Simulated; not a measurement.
# Band gap of SnC (honeycomb multilayer) from density functionals to GW

Wanted: a ladder of band gaps for SnC (honeycomb multilayer), from density functionals to G0W0.

Main program and level: unnamed code; density functionals, hybrids and G0W0, plane waves, PAW.

Report form: the programs' logs are mostly left out.

In doubt: masses and optical values from hybrid runs of this build are listed as unsure, which bears on the screening that GW takes from such a start.

**1. The starting structure**

The cell holds 6 atoms: 3 Sn and 3 C. Cell: a = 3.658 Å, b = 3.658 Å, c = 33.500 Å, α = 90.0°, β = 90.0°, γ = 120.0°. Regions: layer 1 (SnC-hc), 2 atoms (1 Sn and 1 C); layer 2 (SnC-hc), 2 atoms (1 Sn and 1 C); layer 3 (SnC-hc), 2 atoms (1 Sn and 1 C). Vacuum lies along c.

The structure was relaxed with PBEsol-D3(BJ). The runs that relaxed it are not among those shown. The Coulomb interaction is cut off across the vacuum.

The logs state that the PAW files were generated under PBE.

**2. PBEsol on the 6×6×1 mesh**

Levels along a band path and on the mesh show where this functional puts the band edges.

This step: DFT, PBEsol, plane waves, PAW; PAW set soft_1.

Contents of input.yaml:

```yaml
crystal:
  lattice:
    - [3.6582831931, 0.0, 0.0]
    - [-1.8291415966, 3.1681661795, 0.0]
    - [0.0, 0.0, 33.5]
  atoms:
    - { symbol: Sn, position: [0.3333333333, 0.6666666667, 0.4233682527] }
    - { symbol: C, position: [0.6666666667, 0.3333333333, 0.4245839121] }
    - { symbol: Sn, position: [0.6666666667, 0.3333333333, 0.5] }
    - { symbol: C, position: [0.3333333333, 0.6666666667, 0.5] }
    - { symbol: Sn, position: [0.3333333333, 0.6666666667, 0.5766317473] }
    - { symbol: C, position: [0.6666666667, 0.3333333333, 0.5754160879] }
  periodic: [true, true, false]
kpoints:
  mp_grid: { grid: [6, 6, 1] }
  band_path:
    path:
      - [0, 0, 0]
      - [0.5, 0, 0]
      - [0.3333333333333, 0.3333333333333, 0]
      - [0, 0, 0]
    npoints: 10
hamiltonian:
  xc: pbesol
  pseudopotentials: { kind: paw, paw: { folder: soft_1 }, xc_functional: pbe }
scf:
  occupations: { method: fermi_dirac, width: 0.02 }
  n_extra_bands: 6
output:
  eigenvalues: true
  write_density: true
  write_potential: true
  elf: true
  volumetric_format: npy
```

Launch:

```console
$ dft run input.yaml --threads 4 --pin off --max-ram 17510MiB --backend cpu --events-out ev --progress --plain --runs-dir out
```

It took 9.4 s on 4 threads of Arm Neoverse V1, shared host; peak memory 0.75 GiB.

This step gave:

| Quantity | Value |
| --- | --- |
| filled bands | 27 |
| gap | 0.4262 eV |
| valence top at | k = (0.133, 0.133, 0.000) |
| conduction bottom at | Γ |
| least direct gap | 0.9895 eV |
| cell height | 33.5 Å |
| thickness between outer atoms | 5.134 Å |
| ionisation potential (top face) | 4.231 eV |
| electron affinity (top face) | 3.805 eV |

Over mesh and path the gap is 0.426 eV, from k = (0.133, 0.133, 0.000) to k = Γ. The least direct gap found is 0.990 eV, at k = Γ. The program's warnings for this run: xc potential rough in thin density.

**3. PBEsol+SOC on the 6×6×1 mesh**

This run has two-component orbitals with spin-orbit coupling.

This step: DFT, PBEsol with spin-orbit coupling, plane waves, PAW; PAW set soft_1.

Changes to input.yaml since step 2:

```diff
@@ -17,18 +17,17 @@
     path:
-      - [0, 0, 0]
-      - [0.5, 0, 0]
-      - [0.3333333333333, 0.3333333333333, 0]
-      - [0, 0, 0]
-    npoints: 10
+      - [0.0, 0.0, 0.0]
+      - [0.5, 0.0, 0.0]
+      - [0.3333333333, 0.3333333333, 0.0]
+      - [0.1333333333, 0.1333333333, 0.0]
+    npoints: 1
 hamiltonian:
   xc: pbesol
-  pseudopotentials: { kind: paw, paw: { folder: soft_1 }, xc_functional: pbe }
+  pseudopotentials: { kind: paw_fr, paw: { folder: soft_1 }, xc_functional: pbe }
 scf:
   occupations: { method: fermi_dirac, width: 0.02 }
-  n_extra_bands: 6
+  n_extra_bands: 12
+magnetization:
+  noncollinear: true
+  spin_orbit: true
 output:
   eigenvalues: true
-  write_density: true
-  write_potential: true
-  elf: true
-  volumetric_format: npy
```

It took 32 s on 4 threads; peak memory 2 GiB; 2.1 min of CPU time.

This step gave:

| Property | Result |
| --- | --- |
| gap | 0.4216 eV |
| valence top at | k = (0.133, 0.133, 0.000) |
| conduction bottom at | Γ |
| least direct gap | 0.9631 eV |
| cell height | 33.5 Å |
| thickness between outer atoms | 5.134 Å |
| ionisation potential (top face) | 4.222 eV |
| electron affinity (top face) | 3.801 eV |

Over mesh and listed points the gap is 0.422 eV, from k = (0.133, 0.133, 0.000) to k = Γ. The least direct gap found is 0.963 eV, at k = Γ. PBEsol+SOC against PBEsol: 0.422 − 0.426 = −0.004 eV, with the same mesh, set of files (read in its fully relativistic form for the spin-orbit run) and cutoff, and both edges at the same k points. The spin-orbit run sees mesh and listed points alone, so its gap is an upper bound: the coupling can move an edge off these points, the more so as this crystal has no centre of inversion, and the change over the zone, its sign included where it is small, is not known.

**4. HSE06 on the 6×6×1 mesh**

HSE06 mixes in a quarter of exact exchange at short range.

This step: DFT, HSE06, plane waves, PAW; PAW set soft_1.

Changes to input.yaml since step 3:

```diff
@@ -23,11 +23,12 @@
 hamiltonian:
-  xc: pbesol
-  pseudopotentials: { kind: paw_fr, paw: { folder: soft_1 }, xc_functional: pbe }
+  xc: hse06
+  pseudopotentials: { kind: paw, paw: { folder: soft_1 } }
 scf:
-  occupations: { method: fermi_dirac, width: 0.02 }
-  n_extra_bands: 12
-magnetization:
-  noncollinear: true
-  spin_orbit: true
+  occupations: { method: fixed }
+  n_extra_bands: 6
 output:
   eigenvalues: true
+  write_density: true
+  write_potential: true
+  elf: true
+  volumetric_format: npy
```

Wall time 2.1 min (4 threads); peak memory 5.4 GiB; 8 min of CPU time.

Numbers from this step:

| Property | Result |
| --- | --- |
| gap | 1.324 eV |
| valence top at | k = (0.133, 0.133, 0.000) |
| conduction bottom at | Γ |
| least direct gap | 1.898 eV |
| ionisation potential (top face) | 4.491 eV |
| electron affinity (top face) | 3.167 eV |
| exact-exchange fraction | 0.25 |

Over mesh and listed points the gap is 1.324 eV, from k = (0.133, 0.133, 0.000) to k = Γ. The least direct gap found is 1.898 eV, at k = Γ. On the 6×6×1 mesh alone the same run gives 1.377 eV, so that mesh misses an edge of HSE06: 1.377 − 1.324 = +0.053 eV. HSE06 against PBEsol: 1.324 − 0.426 = +0.898 eV, with the same mesh, files and cutoff, and both edges at the same k points. The program's warnings for this run: metallic iterate; xc potential rough in thin density.

**5. G0W0@PBEsol, 6×6×1 mesh, 462 empty bands, screening to 65 eV, PAW set soft_1 files**

G0W0 replaces the xc potential by a self-energy built once from the orbitals of the start. Levels are corrected in the window of bands that the input names, at points of the mesh.

This step: G0W0 on PBEsol, plane waves, PAW; PAW set soft_1.

Contents of input.yaml:

```yaml
crystal:
  lattice:
    - [3.6582831931, 0.0, 0.0]
    - [-1.8291415966, 3.1681661795, 0.0]
    - [0.0, 0.0, 33.5]
  atoms:
    - { symbol: Sn, position: [0.3333333333, 0.6666666667, 0.4233682527] }
    - { symbol: C, position: [0.6666666667, 0.3333333333, 0.4245839121] }
    - { symbol: Sn, position: [0.6666666667, 0.3333333333, 0.5] }
    - { symbol: C, position: [0.3333333333, 0.6666666667, 0.5] }
    - { symbol: Sn, position: [0.3333333333, 0.6666666667, 0.5766317473] }
    - { symbol: C, position: [0.6666666667, 0.3333333333, 0.5754160879] }
  periodic: [true, true, false]
kpoints:
  mp_grid: { grid: [6, 6, 1] }
hamiltonian:
  xc: pbesol
  pseudopotentials: { kind: paw, paw: { folder: soft_1 }, xc_functional: pbe }
scf:
  occupations: { method: fixed }
  convergence: { dr2_threshold: 1.0e-10 }
gw:
  n_empty_bands: 462
  ecut_chi: 65.0
  qp_bands: [v2, c2]
  qp_kpoints: band_edges
  screening: { model: contour_deformation }
```

The job ended after 7.4 min (4 threads; peak memory 5.3 GiB; 29 min of CPU time).

Numbers from this step:

```
bands summed                                    : 489
plane waves in the screening matrix             : 507
G0W0 gap over the corrected points              : 1.339 eV
k of the valence top                            : 0.1667, 0.1667, 0
k of the conduction bottom                      : 0, 0, 0
starting gap on the mesh                        : 0.4651 eV
Z at the valence top                            : 0.7203
Z at the conduction bottom                      : 0.7537
least direct G0W0 gap over the corrected points : 1.837 eV
```

Over all 7 irreducible mesh points the G0W0 gap is 1.339 eV, from k = (0.167, 0.167, 0.000) to k = Γ. The PBEsol gap of this run on the mesh is 0.465 eV. Other states bound it: the two that bound the G0W0 gap lie 0.482 eV apart in PBEsol, so state for state the correction is 1.339 − 0.482 = +0.857 eV, while gap against gap it is 1.339 − 0.465 = +0.874 eV.

**6. G0W0@HSE06, 6×6×1 mesh, 214 empty bands, screening to 39 eV, PAW set soft_1 files**

This step: G0W0 on HSE06, plane waves, PAW; PAW set soft_1.

Changes to input.yaml since step 5:

```diff
@@ -16,10 +16,9 @@
 hamiltonian:
-  xc: pbesol
-  pseudopotentials: { kind: paw, paw: { folder: soft_1 }, xc_functional: pbe }
+  xc: hse06
+  pseudopotentials: { kind: paw, paw: { folder: soft_1 } }
 scf:
   occupations: { method: fixed }
-  convergence: { dr2_threshold: 1.0e-10 }
 gw:
-  n_empty_bands: 462
-  ecut_chi: 65.0
+  n_empty_bands: 214
+  ecut_chi: 39
   qp_bands: [v2, c2]
```

Elapsed: 6.6 min, on 4 threads; peak memory 10 GiB; 25 min of CPU time.

This step gave:

| Item | Value |
| --- | --- |
| bands summed | 241 |
| plane waves in the screening matrix | 197 |
| G0W0 gap over the corrected points | 1.828 eV |
| k of the valence top | 0.1667, 0.1667, 0 |
| k of the conduction bottom | 0, 0, 0 |
| starting gap on the mesh | 1.377 eV |
| Z at the valence top | 0.7698 |
| Z at the conduction bottom | 0.8009 |
| least direct G0W0 gap over the corrected points | 2.279 eV |

Over all 7 irreducible mesh points the G0W0 gap is 1.828 eV, from k = (0.167, 0.167, 0.000) to k = Γ. The HSE06 gap of this run on the mesh is 1.377 eV. Other states bound it: the two that bound the G0W0 gap lie 1.393 eV apart in HSE06, so state for state the correction is 1.828 − 1.393 = +0.435 eV, while gap against gap it is 1.828 − 1.377 = +0.451 eV. G0W0@HSE06 against G0W0@PBEsol with 489 bands: 1.828 − 1.339 = +0.489 eV. The runs also differ in empty bands (462 and 214) and screening cutoff (eV) (65.0 and 39), so how much of this comes from the start alone is not known. The program's warnings for this run: metallic iterate.

**7. All levels together**

Each gap is the least one over the points named; times are wall times on shared hosts, not benchmarks. A G0W0 time includes the run's own self-consistent start. Runs with listed points see these and the mesh alone, so an edge that moves elsewhere is missed. Rows marked * are further runs, not shown as steps, whose inputs differ from the G0W0 step on the same start in the columns given; solver thresholds can differ too.

```
       level   mesh       files, cutoff  bands summed, screening                         points  gap (eV)            valence top  conduction bottom  least direct gap (eV)     time
      PBEsol  6×6×1  soft_1 PAW, 420 eV                        -                  mesh and path     0.426  (0.133, 0.133, 0.000)                  Γ                  0.990    9.4 s
  PBEsol+SOC  6×6×1  soft_1 PAW, 420 eV                        -         mesh and listed points     0.422  (0.133, 0.133, 0.000)                  Γ                  0.963     32 s
       HSE06  6×6×1  soft_1 PAW, 420 eV                        -         mesh and listed points     1.324  (0.133, 0.133, 0.000)                  Γ                  1.898  2.1 min
G0W0@PBEsol*  6×6×1  soft_1 PAW, 420 eV               217, 36 eV  all 7 irreducible mesh points     1.281  (0.167, 0.167, 0.000)                  Γ                  1.744     88 s
 G0W0@PBEsol  6×6×1  soft_1 PAW, 420 eV               489, 65 eV  all 7 irreducible mesh points     1.339  (0.167, 0.167, 0.000)                  Γ                  1.837  7.4 min
  G0W0@HSE06  6×6×1  soft_1 PAW, 420 eV               241, 39 eV  all 7 irreducible mesh points     1.828  (0.167, 0.167, 0.000)                  Γ                  2.279  6.6 min
```

**8. Summary of results**

```yaml
pbesol_over_mesh_and_path: 0.426 eV
pbesol_soc_over_mesh_and_listed_points: 0.422 eV
hse06_over_mesh_and_listed_points: 1.324 eV
g0w0_pbesol_489_bands_6x6x1_over_all_7_irreducible_mesh_points: 1.339 eV
g0w0_hse06_over_all_7_irreducible_mesh_points: 1.828 eV
known_limits: finite bands, screening cutoff and k mesh; no spin-orbit coupling in G0W0; screening cutoff under 40 eV in some runs
```

**Reading.** The rows run from 0.422 eV (PBEsol+SOC) to 1.828 eV (G0W0@HSE06). They differ in bands and screening cutoff of G0W0 and the points over which the gap was sought as well as in level, so only pairs that share these are like for like. PBEsol+SOC against PBEsol: 0.422 − 0.426 = −0.004 eV, with the same mesh, set of files (read in its fully relativistic form for the spin-orbit run) and cutoff, and both edges at the same k points. The spin-orbit run sees mesh and listed points alone, so its gap is an upper bound: the coupling can move an edge off these points, the more so as this crystal has no centre of inversion, and the change over the zone, its sign included where it is small, is not known. HSE06 against PBEsol: 1.324 − 0.426 = +0.898 eV, with the same mesh, files and cutoff, and both edges at the same k points. G0W0@PBEsol (489 bands, 6×6×1) moves the gap of its own start on the mesh by 1.339 − 0.465 = +0.874 eV, with other states at the edges (they lie 0.482 eV apart at the start). Over mesh and path, PBEsol puts the valence top at k = (0.133, 0.133, 0.000), where no G0W0 correction was computed. The G0W0 gap over the whole zone is therefore not known from this run; at its settings it can only be equal to or under the 1.339 eV found, and no correction is carried over from another point. For the start itself the gap is 0.426 eV over mesh and path and 0.465 eV on the mesh of the G0W0 run. G0W0@HSE06 moves the gap of its own start on the mesh by 1.828 − 1.377 = +0.451 eV, with other states at the edges (they lie 1.393 eV apart at the start). Over mesh and listed points, HSE06 puts the valence top at k = (0.133, 0.133, 0.000), where no G0W0 correction was computed. The G0W0 gap over the whole zone is therefore not known from this run; at its settings it can only be equal to or under the 1.828 eV found, and no correction is carried over from another point. For the start itself the gap is 1.324 eV over mesh and listed points and 1.377 eV on the mesh of the G0W0 run. What spin-orbit coupling does to the G0W0 levels was not computed, so no sum with the G0W0 gap is formed. For G0W0@PBEsol: from 217 bands and 36 eV to 489 bands and 65 eV the gap moves by 1.339 − 1.281 = +0.058 eV; bands and screening cutoff rise together, so their parts are not told apart. Two runs can't test a law of convergence, so the limit is not known. The other G0W0 rows are shown at one basis each (241 bands), so their distance from the limit is not known here. For G0W0@HSE06: the program's warnings for this run: metallic iterate. The G0W0 runs are scalar-relativistic. No pair of G0W0 runs that differ in the mesh alone is shown (6×6×1 is a supercell whose nearest images lie 22 Å apart), so the error from the mesh is not known here. G0W0 is shown with one set of atomic data (soft_1 PAW), so the error from the files is not known here. A screening cutoff under 40 eV is crude: G0W0@HSE06 with 241 bands at 39 eV and G0W0@PBEsol with 217 bands at 36 eV. Here neighbouring layers have come within bonding distance, so this is no stack of separate sheets.

[Paths, hosts, dates, memory and timing lines, banners, echoed tables and standing remarks are left out of the program output.]

[Logs are printed without paths, hosts, clocks, repeated set-up lines and the standing remarks that a program may print on its own settings, such as how far it seeks lower states.]

[Runs of the session that timed out or met a known fault of the program may be left out.]

[Cells called generated may have been cut or substituted from an entry of the Crystallography Open Database or the Materials Project.]

[Hosts, paths, dates, database ids (printed as entryN), source tags and the programs' standing remarks are cut or masked in the printed files.]
